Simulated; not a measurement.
# Simulated STM of Ni(110)-(1x2) missing row, part 2 of 4

Aim: Tersoff-Hamann images and vacuum spectra of Ni(110)-(1x2) missing row.

Plane-wave DFT, PBE-D3(BJ), built-in PAW (the session's first sound run).

So far, work function, lower face (eV): step 2 (relaxing the slab) 4.48.

## Step 3: Images and spectra

This step: plane-wave DFT, PBE-D3(BJ), built-in PAW; Tersoff-Hamann images.

In the Tersoff-Hamann model the current follows the density of the states between the Fermi level and the bias, at the tip's place. That density is a faint tail, so the mesh is dense, empty bands are added and converged tightly, and narrow windows give the spectrum.

Contents of input.yaml:

```yaml
crystal:
  lattice:
    - [7.04, 0.0, 0.0]
    - [0.0, 2.4890158698, 0.0]
    - [0.0, 0.0, 21.9780317396]
  atoms:
    - { symbol: Ni, position: [0.0, 0.0, 0.3867498282], spin: 0.7 }
    - { symbol: Ni, position: [0.5, 0.0, 0.3867498282], spin: 0.7 }
    - { symbol: Ni, position: [0.25, 0.5, 0.4433749141], spin: 0.7 }
    - { symbol: Ni, position: [0.75, 0.5, 0.4433749141], spin: 0.7 }
    - { symbol: Ni, position: [0.0, 0.0, 0.4976569845], spin: 0.7 }
    - { symbol: Ni, position: [0.5, 0.0, 0.4994084304], spin: 0.7 }
    - { symbol: Ni, position: [0.2546579355, 0.5, 0.5551384399], spin: 0.7 }
    - { symbol: Ni, position: [0.7453420645, 0.5, 0.5551384399], spin: 0.7 }
    - { symbol: Ni, position: [0.0, 0.0, 0.6045235244], spin: 0.7 }
magnetization:
  spin_polarized: true
kpoints:
  mp_grid: { grid: [10, 24, 1] }
hamiltonian:
  xc: pbe
  dispersion: d3bj
scf:
  occupations: { method: fermi_dirac, width: 0.05 }
  convergence: { dr2_threshold: 1.0e-09 }
  n_extra_bands: 20
efield:
  axis: 3
  dipole_correction: true
  ramp_position: 0.97
  ramp_width: 0.06
output:
  band_densities:
    - { e_range: [-0.05, 0] }
    - { e_range: [-0.4, 0] }
    - { e_range: [-1.2, 0] }
    - { e_range: [0, 0.05] }
    - { e_range: [0, 0.4] }
    - { e_range: [0, 1.2] }
    - { e_range: [-2.0, -1.8] }
    - { e_range: [-1.8, -1.6] }
    - { e_range: [-1.6, -1.4] }
    - { e_range: [-1.4, -1.2] }
    - { e_range: [-1.2, -1.0] }
    - { e_range: [-1.0, -0.8] }
    - { e_range: [-0.8, -0.6] }
    - { e_range: [-0.6, -0.4] }
    - { e_range: [-0.4, -0.2] }
    - { e_range: [-0.2, 0.0] }
    - { e_range: [0.0, 0.2] }
    - { e_range: [0.2, 0.4] }
    - { e_range: [0.4, 0.6] }
    - { e_range: [0.6, 0.8] }
    - { e_range: [0.8, 1.0] }
    - { e_range: [1.0, 1.2] }
    - { e_range: [1.2, 1.4] }
    - { e_range: [1.4, 1.6] }
    - { e_range: [1.6, 1.8] }
    - { e_range: [1.8, 2.0] }
  band_residual_tolerance: 0.0001
  dos: { projected: true, e_range: [-5, 4] }
  write_potential: true
  write_density: true
  volumetric_format: npy
```

Run with:

```sh
> dft run input.yaml --threads 4 --pin off --max-ram 6144MiB --backend cpu --events-out ev --progress --plain --runs-dir out
```

Numbers of over 12 decimals in the logs are rounded to 6 here.

Output:

```text
[...]
Crystal: 9 atoms, lattice volume = 385.114 Å³
Basis set: ecut = 420 eV, 7555 PW (Γ)
Bands: 101, of which v1, the nominal top of the filled ones, is band 81 counted from 1 (80 counted from 0)
Symmetry: 4 space group operations
k-points: 78 of 240
[...]
Starting moments: Σ|m| = 6.3 μB on 9 of 9 sites
[...]
SCF iter   1: F=—  HF=-52546.401315 eV  |F-HF|=—  |Δ(HF+E_count)|=         —  Δρ=3.01e-2 (↑2.39e-2 ↓3.01e-2)  dr2=9.19e0  dr2_m=2.02e0  M=7.871 μB ∫|m|=8.268 μB  β_m=1.00  ethr=3.10e-3  p=0.000 e·Å  D=6.11e-7 V/Å  ΔV_dip=-0.00 eV  dr2_dipole=3.09e-2  V_vac-E_F(+/−)=6.97/6.97 eV  ⟨swp⟩=11.0  Hψ=83419  notcnv=0  defer=477
[...]
SCF iter  19: F=-52554.989386 eV  HF=-52554.989386 eV  |F-HF|=1.16e-10  |Δ(HF+E_count)|=  4.44e-10  Δρ=2.72e-7 (↑9.68e-8 ↓2.72e-7)  dr2=3.23e-10  dr2_m=3.65e-11  M=6.446 μB ∫|m|=7.321 μB  ethr=1.00e-12  p=-0.022 e·Å  D=-1.04e-2 V/Å  ΔV_dip=0.23 eV  dr2_dipole=1.88e-12  V_vac-E_F(+/−)=4.69/4.46 eV  ⟨swp⟩=17.0  Hψ=76360  notcnv=0
SCF 1 converged in 19 iterations: F = -52554.989386 eV  dr2 = 3.23e-10
[...]
SCF converged after 19 iterations
Magnetization: 6.4460 μB (84.2230 up, 77.7770 down)
Absolute magnetization: 7.3276 μB (∫|ρ↑−ρ↓|, with the PAW one-centre terms)
[...]
Per-site moments (μB) at R_I (Å): [(0.783591, 1.005477), (0.801194, 1.021356), (0.704925, 1.013331), (0.704925, 1.013331), (0.792772, 0.968845), (0.706098, 1.013128), (0.749011, 1.005432), (0.749011, 1.005432), (0.762978, 0.968845)]
Free energy (F): -52554.989386 eV
[...]
Internal energy: -52554.845217 eV  (E = F + TS)
E sigma→0 (E₀):  -52554.917301 eV
Entropy (-TS):   -0.144170 eV (-16.019 meV/atom)
Fermi energy:    1.254562 eV
Dipole field:    D = -0.010404 V/Å  (p = -0.022143 e·Å, saw-weighted, corrected)
Work function:   Φ+ = 4.6908 eV   Φ− = 4.4621 eV
[...]
--- Band table (eV; the first three rows and the last of 156) ---
  k-point 0 ↑: bands = [... 77 lower, 0.4058, 0.4073, 0.5311, 0.6012, 0.6029, 0.6206, 0.6322, 0.6394, ... 16 higher]
  k-point 1 ↑: bands = [... 77 lower, 0.3670, 0.4644, 0.4759, 0.5432, 0.5485, 0.6047, 0.6065, 0.7147, ... 16 higher]
  k-point 2 ↑: bands = [... 77 lower, 0.3435, 0.4113, 0.4744, 0.5167, 0.5423, 0.5932, 0.5935, 0.6336, ... 16 higher]
  k-point 77 ↓: bands = [... 77 lower, 1.5693, 1.6080, 1.6157, 1.6943, 2.7863, 2.9369, 2.9680, 3.0305, ... 16 higher]
--- Band densities, each state counted as filled ---
  window                                       electrons  max residual (eV)  cut levels
  e_range: [-0.05, 0]                0.112500 + 0.775000             3.3e-6           0
  e_range: [-0.4, 0]                 0.737500 + 6.266667             3.3e-6           0
  e_range: [-1.2, 0]               13.408333 + 15.516667             3.3e-6           0
  e_range: [0, 0.05]                 0.100000 + 0.891667             4.9e-6           0
  e_range: [0, 0.4]                  0.558333 + 5.895833             1.1e-5           0
  e_range: [0, 1.2]                  1.716667 + 7.666667             4.8e-5           0
  e_range: [-2, -1.8]                2.429167 + 2.462500             2.9e-6           0
  e_range: [-1.8, -1.6]              2.133333 + 2.266667             2.9e-6           0
  e_range: [-1.6, -1.4]              2.712500 + 2.908333             2.9e-6           0
  e_range: [-1.4, -1.2]              2.804167 + 2.912500             2.9e-6           0
  e_range: [-1.2, -1]                2.829167 + 1.937500             2.8e-6           0
  e_range: [-1, -0.8]                4.408333 + 2.725000             2.9e-6           0
  e_range: [-0.8, -0.6]              4.316667 + 2.137500             2.9e-6           0
  e_range: [-0.6, -0.4]              1.116667 + 2.450000             2.9e-6           0
  e_range: [-0.4, -0.2]              0.391667 + 3.216667             2.9e-6           0
  e_range: [-0.2, 0]                 0.345833 + 3.050000             3.3e-6           0
  e_range: [0, 0.2]                  0.258333 + 3.029167             9.9e-6           0
  e_range: [0.2, 0.4]                0.300000 + 2.866667             1.1e-5           0
  e_range: [0.4, 0.6]                0.341667 + 0.612500             3.2e-5           0
  e_range: [0.6, 0.8]                0.283333 + 0.341667             2.3e-5           0
  e_range: [0.8, 1]                  0.254167 + 0.400000             4.8e-5           0
  e_range: [1, 1.2]                  0.279167 + 0.416667             4.1e-5           0
  e_range: [1.2, 1.4]                0.379167 + 0.216667             3.7e-5           0
  e_range: [1.4, 1.6]                0.212500 + 0.383333             4.6e-5           0
  e_range: [1.6, 1.8]                0.395833 + 0.354167             3.8e-5           0
  e_range: [1.8, 2]                  0.229167 + 0.325000             4.7e-5           0
```

Wall time 7.7 min (4 threads of Arm Neoverse V2, shared host); peak memory 5.5 GiB.

In the SCF lines HF is the Harris–Foulkes energy and dr2 the Hartree energy of the density residual, in eV; the loop may stop once dr2 is under the threshold and the program's other checks hold. Hψ counts applications of the Hamiltonian.

Numbers from this step:

```yaml
energy_at_zero_smearing: -52554.9173 eV
total_moment: 6.446 μB
work_function_lower_face: 4.462 eV
dipole_along_the_normal: -0.02214 e·Å
decay_constant_at_minus_0p05_v: 1.150 Å⁻¹
decay_constant_at_minus_0p4_v: 1.176 Å⁻¹
decay_constant_at_minus_1p2_v: 1.218 Å⁻¹
decay_constant_at_plus_0p05_v: 1.142 Å⁻¹
decay_constant_at_plus_0p4_v: 1.117 Å⁻¹
decay_constant_at_plus_1p2_v: 1.116 Å⁻¹
step_between_the_vacuum_levels: 0.2287 eV
```

Tip height over the top atom over a1 and a2. Constant current at the density 8.662e-05 e/Å^3, sample bias +0.4 V, tip polarisation 0.4 along the up spin.

Values in Å, 12 rows by 16 columns, each cell a mean:
```
3.34 3.30 3.20 3.07 2.85 2.65 2.40 2.25 2.19 2.28 2.49 2.70 2.95 3.11 3.25 3.32
3.33 3.30 3.20 3.07 2.85 2.65 2.40 2.25 2.20 2.28 2.49 2.70 2.94 3.11 3.25 3.31
3.33 3.30 3.19 3.06 2.85 2.65 2.40 2.25 2.20 2.28 2.49 2.70 2.94 3.10 3.24 3.31
3.32 3.29 3.19 3.06 2.84 2.64 2.40 2.25 2.20 2.28 2.49 2.70 2.94 3.10 3.24 3.30
3.32 3.29 3.18 3.06 2.84 2.64 2.40 2.26 2.21 2.29 2.49 2.69 2.93 3.09 3.23 3.30
3.32 3.28 3.18 3.05 2.84 2.64 2.40 2.26 2.21 2.29 2.49 2.69 2.93 3.09 3.23 3.30
3.32 3.29 3.18 3.05 2.84 2.64 2.40 2.26 2.21 2.29 2.49 2.69 2.93 3.09 3.23 3.30
3.32 3.29 3.19 3.06 2.84 2.64 2.40 2.26 2.20 2.29 2.49 2.69 2.93 3.09 3.24 3.30
3.33 3.29 3.19 3.06 2.85 2.65 2.40 2.25 2.20 2.28 2.49 2.70 2.94 3.10 3.24 3.31
3.33 3.30 3.20 3.07 2.85 2.65 2.40 2.25 2.20 2.28 2.49 2.70 2.94 3.10 3.25 3.31
3.34 3.30 3.20 3.07 2.85 2.65 2.40 2.25 2.19 2.28 2.49 2.70 2.95 3.11 3.25 3.32
3.34 3.30 3.20 3.07 2.85 2.65 2.40 2.25 2.19 2.28 2.49 2.70 2.95 3.11 3.25 3.32
```
Columns: a1 from 0 to 0.958; rows upwards: a2 from 0 to 0.944.

Tip height over the top atom over a1 and a2. Constant current at the density 2.631e-07 e/Å^3, sample bias -0.05 V, tip polarisation 0.4 along the up spin.

Values in Å, 12 rows by 16 columns, each cell a mean:
```
4.71 4.69 4.64 4.57 4.45 4.34 4.20 4.12 4.09 4.14 4.26 4.37 4.50 4.59 4.67 4.70
4.71 4.69 4.64 4.57 4.45 4.34 4.20 4.12 4.09 4.14 4.26 4.37 4.50 4.59 4.67 4.70
4.71 4.69 4.64 4.57 4.45 4.34 4.20 4.12 4.09 4.14 4.26 4.37 4.50 4.59 4.66 4.70
4.71 4.69 4.64 4.57 4.45 4.34 4.20 4.12 4.09 4.14 4.26 4.37 4.50 4.59 4.66 4.70
4.71 4.69 4.64 4.57 4.45 4.34 4.20 4.12 4.09 4.14 4.26 4.37 4.50 4.59 4.66 4.70
4.71 4.69 4.64 4.57 4.45 4.34 4.20 4.12 4.09 4.14 4.26 4.37 4.50 4.59 4.66 4.70
4.71 4.69 4.64 4.57 4.45 4.34 4.20 4.12 4.09 4.14 4.26 4.37 4.50 4.59 4.66 4.70
4.71 4.69 4.64 4.57 4.45 4.34 4.20 4.12 4.09 4.14 4.26 4.37 4.50 4.59 4.66 4.70
4.71 4.69 4.64 4.57 4.45 4.34 4.20 4.12 4.09 4.14 4.26 4.37 4.50 4.59 4.66 4.70
4.71 4.69 4.64 4.57 4.45 4.34 4.20 4.12 4.09 4.14 4.26 4.37 4.50 4.59 4.67 4.70
4.71 4.69 4.64 4.57 4.45 4.34 4.20 4.12 4.09 4.14 4.26 4.37 4.50 4.59 4.67 4.70
4.71 4.69 4.64 4.57 4.45 4.34 4.20 4.12 4.09 4.14 4.26 4.37 4.50 4.59 4.67 4.70
```
Columns: a1 from 0 to 0.958; rows upwards: a2 from 0 to 0.944.

Tip height over the top atom over a1 and a2. Constant current at the density 2.229e-06 e/Å^3, sample bias -0.4 V.

Values in Å, 12 rows by 16 columns, each cell a mean:
```
4.76 4.74 4.67 4.58 4.42 4.27 4.07 3.94 3.90 3.97 4.15 4.31 4.49 4.60 4.70 4.74
4.76 4.74 4.67 4.58 4.42 4.27 4.07 3.94 3.90 3.97 4.15 4.31 4.49 4.60 4.70 4.74
4.76 4.74 4.66 4.57 4.42 4.27 4.07 3.94 3.90 3.97 4.15 4.31 4.49 4.60 4.70 4.74
4.76 4.73 4.66 4.57 4.42 4.27 4.07 3.94 3.90 3.97 4.15 4.31 4.49 4.60 4.70 4.74
4.76 4.73 4.66 4.57 4.42 4.27 4.07 3.94 3.90 3.97 4.15 4.31 4.49 4.60 4.70 4.74
4.76 4.73 4.66 4.57 4.42 4.27 4.07 3.94 3.90 3.97 4.15 4.31 4.49 4.60 4.70 4.74
4.76 4.73 4.66 4.57 4.42 4.27 4.07 3.94 3.90 3.97 4.15 4.31 4.49 4.60 4.70 4.74
4.76 4.73 4.66 4.57 4.42 4.27 4.07 3.94 3.90 3.97 4.15 4.31 4.49 4.60 4.70 4.74
4.76 4.74 4.66 4.57 4.42 4.27 4.07 3.94 3.90 3.97 4.15 4.31 4.49 4.60 4.70 4.74
4.76 4.74 4.67 4.58 4.42 4.27 4.07 3.94 3.90 3.97 4.15 4.31 4.49 4.60 4.70 4.74
4.76 4.74 4.67 4.58 4.42 4.27 4.07 3.94 3.90 3.97 4.15 4.31 4.49 4.60 4.70 4.74
4.76 4.74 4.67 4.58 4.42 4.27 4.07 3.94 3.90 3.97 4.15 4.31 4.49 4.60 4.70 4.74
```
Columns: a1 from 0 to 0.958; rows upwards: a2 from 0 to 0.944.

Tip height over the top atom over a1 and a2. Constant current at the density 4.302e-06 e/Å^3, sample bias -1.2 V.

Ten even steps from '_' (3.90 Å) to '@' (4.75 Å):
```
@@@@@@@@%%##**++--::..______..::--++**##%%@@@@@@
@@@@@@@@%%##**++--::..______..::--++**##%%@@@@@@
@@@@@@@@%%##**++--::..______..::--++**##%%@@@@@@
@@@@@@@@%%##**++--::..______..::--++**##%%@@@@@@
@@@@@@@@%%##**++--::..______..::--++**##%%@@@@@@
@@@@@@@@%%##**++--::..______..::--++**##%%@@@@@@
@@@@@@@@%%##**++--::..______..::--++**##%%@@@@@@
@@@@@@@@%%##**++--::..______..::--++**##%%@@@@@@
@@@@@@@@%%##**++--::..______..::--++**##%%@@@@@@
@@@@@@@@%%##**++--::..______..::--++**##%%@@@@@@
@@@@@@@@%%##**++--::..______..::--++**##%%@@@@@@
@@@@@@@@%%##**++--::..______..::--++**##%%@@@@@@
@@@@@@@@%%##**++--::..______..::--++**##%%@@@@@@
@@@@@@@@%%##**++--::..______..::--++**##%%@@@@@@
@@@@@@@@%%##**++--::..______..::--++**##%%@@@@@@
@@@@@@@@%%##**++--::..______..::--++**##%%@@@@@@
@@@@@@@@%%##**++--::..______..::--++**##%%@@@@@@
@@@@@@@@%%##**++--::..______..::--++**##%%@@@@@@
```
Columns: a1 from 0 to 0.958; rows upwards: a2 from 0 to 0.944.

Density over a1 and a2. Constant height 4.5 Å over the top atom, sample bias +0.4 V, tip polarisation 0.4 along the up spin.

Ten even steps from '0' (1.06 × 1e-6 e/Å³) to '9' (5.47 × 1e-6 e/Å³):
```
999765321000000012356799
999765321000000012356799
999765321000000012356799
999765321000000012356799
998765321000000012356789
998765321000000012356789
998765321000000012356789
998765321000000012356789
998765321000000012356789
998765321000000012356789
998765321000000012356789
998765321000000012356789
998765321000000012356789
999765321000000012356799
999765321000000012356799
999765321000000012356799
999765321000000012356799
999765321000000012356799
```
Columns: a1 from 0 to 0.958; rows upwards: a2 from 0 to 0.944.

The local density of states 4 A over the top atom by energy, zero at the Fermi level; values in e/(Å³ eV):

```
energy (eV)  mean over the cell  over Ni (atom 9)
      -1.90              2.1e-6            3.2e-6
      -1.70              2.5e-6            4.5e-6
      -1.50              4.6e-6            9.1e-6
      -1.30              6.6e-6            1.1e-5
      -1.10              6.3e-6            1.2e-5
      -0.90              9.1e-6            2.0e-5
      -0.70              7.6e-6            1.5e-5
      -0.50              1.4e-5            2.7e-5
      -0.30              2.5e-5            5.3e-5
      -0.10              1.1e-5            2.1e-5
      -0.03              1.3e-5            2.2e-5
       0.03              2.0e-5            3.7e-5
       0.10              1.2e-5            2.3e-5
       0.30              4.1e-5            8.3e-5
       0.50              2.5e-5            4.8e-5
       0.70              1.6e-5            2.8e-5
       0.90              2.0e-5            3.4e-5
       1.10              1.8e-5            2.8e-5
       1.30              1.6e-5            2.9e-5
       1.50              5.7e-5            1.0e-4
       1.70              1.1e-4            2.2e-4
       1.90              1.9e-4            3.7e-4
```

Table of spin polarisation of the vacuum states at 4 A by energy, zero at the Fermi level:

```
energy (eV)  mean over the cell  over Ni (atom 9)
      -1.90               0.545             0.707
      -1.70               0.280             0.285
      -1.50               0.207             0.209
      -1.30              0.0517            0.0928
      -1.10               0.420             0.558
      -0.90               0.206             0.294
      -0.70             -0.0746             0.118
      -0.50             -0.0364            0.0679
      -0.30               0.180             0.173
      -0.10               0.279             0.321
      -0.03               0.693             0.767
       0.03               0.808             0.822
       0.10               0.378             0.322
       0.30              -0.506            -0.558
       0.50              -0.564            -0.623
       0.70             -0.0941            -0.152
       0.90              -0.244            -0.273
       1.10              -0.199            -0.172
       1.30             -0.0687           -0.0802
       1.50               0.636             0.666
       1.70               0.811             0.826
       1.90              -0.228            -0.198
```

States from 0 to 0.05 eV. Table of planar mean of the window's density by height over the top atom:

```
height over the top atom (Å)  planar mean of the window's density (e/Å³)
                        1.50                                      2.4e-4
                        1.75                                      1.4e-4
                        2.00                                      8.2e-5
                        2.25                                      4.8e-5
                        2.50                                      2.8e-5
                        2.75                                      1.6e-5
                        3.00                                      9.4e-6
                        3.25                                      5.4e-6
                        3.50                                      3.1e-6
                        3.75                                      1.8e-6
                        4.00                                      9.9e-7
                        4.25                                      5.6e-7
                        4.50                                      3.1e-7
                        4.75                                      1.8e-7
                        5.00                                      9.8e-8
                        5.25                                      5.5e-8
                        5.50                                      3.1e-8
                        5.75                                      1.7e-8
                        6.00                                      9.6e-9
                        6.25                                      5.4e-9
                        6.50                                      3.0e-9
                        6.75                                      1.7e-9
                        7.00                                     9.9e-10
```

Projected DOS per atom over height of the atomic layer and energy from the Fermi level. Layers: Ni2 Ni2 Ni2 Ni2 Ni from below.

Ten even steps from '0' (0.10 states/eV) to '9' (4.12 states/eV), each cell a mean:
```
00000
00000
00000
00000
00000
00000
00000
00000
11111
44344
53345
98789
85578
85568
65566
56555
35444
24432
13422
12311
01210
00000
```
Columns: height of the atomic layer (Å) from 8.5 to 13.3 (not evenly spaced); rows upwards: energy from the Fermi level (eV) from -4.97 to 3.92.

Spin density in the ca plane at fractional y = 0.000, with atoms of Ni within 0.2 Å of it.

Ten even steps from '0' (0.0 e/Å³) to '9' (2.5 e/Å³), each cell a mean:
```
00000000000000001520000352000143000000000000
00000000000000000000000000000000000000000000
00000000000000000000000000000000000000000000
00000000000000000000000000000000000000000000
00000000000000000000000000000000000000000000
00000000000000000000000000000000000000000000
00000000000000000000000000000000000000000000
00000000000000000000000000000000000000000000
00000000000000001520000252000000000000000000
00000000000000003950000483000000000000000000
00000000000000000110000110000000000000000000
00000000000000000000000000000000000000000000
00000000000000000000000000000000000000000000
00000000000000000000000000000000000000000000
00000000000000000000000000000000000000000000
00000000000000000000000000000000000000000000
00000000000000000000000000000000000000000000
00000000000000000210000120000011000000000000
00000000000000003950001693000286100000000000
```
Columns run along c (16.0 Å, from fractional 0.10 to 0.83 of the cell), rows up along a (7.0 Å). Atoms in or near the plane, at fractional coordinates: Ni at (0.39, 0.00), Ni at (0.39, 0.50), Ni at (0.50, 0.00), Ni at (0.50, 0.50), Ni at (0.60, 0.00).

Band density in the ca plane at fractional y = 0.000, with atoms of Ni within 0.2 Å of it.

Ten steps, logarithmic in the rise over the least value, from '0' (0.00 Å⁻³) to '9' (0.31 Å⁻³), each cell a mean:
```
00000000000000026873002685101687410000000000
00000000000000023331001343001333310000000000
00000000000000011100000110000001100000000000
00000000000000000000000000000000000000000000
00000000000000000000000000000000000000000000
00000000000000000000000000000000000000000000
00000000000000011110000010000000000000000000
00000000000000123431001342000000000000000000
00000000000000136874102675200000000000000000
00000000000000247984103786310000000000000000
00000000000000135652001464100000000000000000
00000000000000112220000121000000000000000000
00000000000000001100000000000000000000000000
00000000000000000000000000000000000000000000
00000000000000000000000000000000000000000000
00000000000000000000000000000000000000000000
00000000000000012221000221000112210000000000
00000000000000025663002564101566410000000000
00000000000000027983001795000698300000000000
```
Columns run along c (16.0 Å, from fractional 0.10 to 0.83 of the cell), rows up along a (7.0 Å). Atoms in or near the plane, at fractional coordinates: Ni at (0.39, 0.00), Ni at (0.39, 0.50), Ni at (0.50, 0.00), Ni at (0.50, 0.50), Ni at (0.60, 0.00).

(Part 2 of 4 ends here.)

[Logs are printed without paths, hosts, clocks, repeated set-up lines and the standing remarks that a program may print on its own settings, such as how far it seeks lower states.]

[Hosts, paths, dates, database ids (printed as entryN), source tags and the programs' standing remarks are cut or masked in the printed files.]
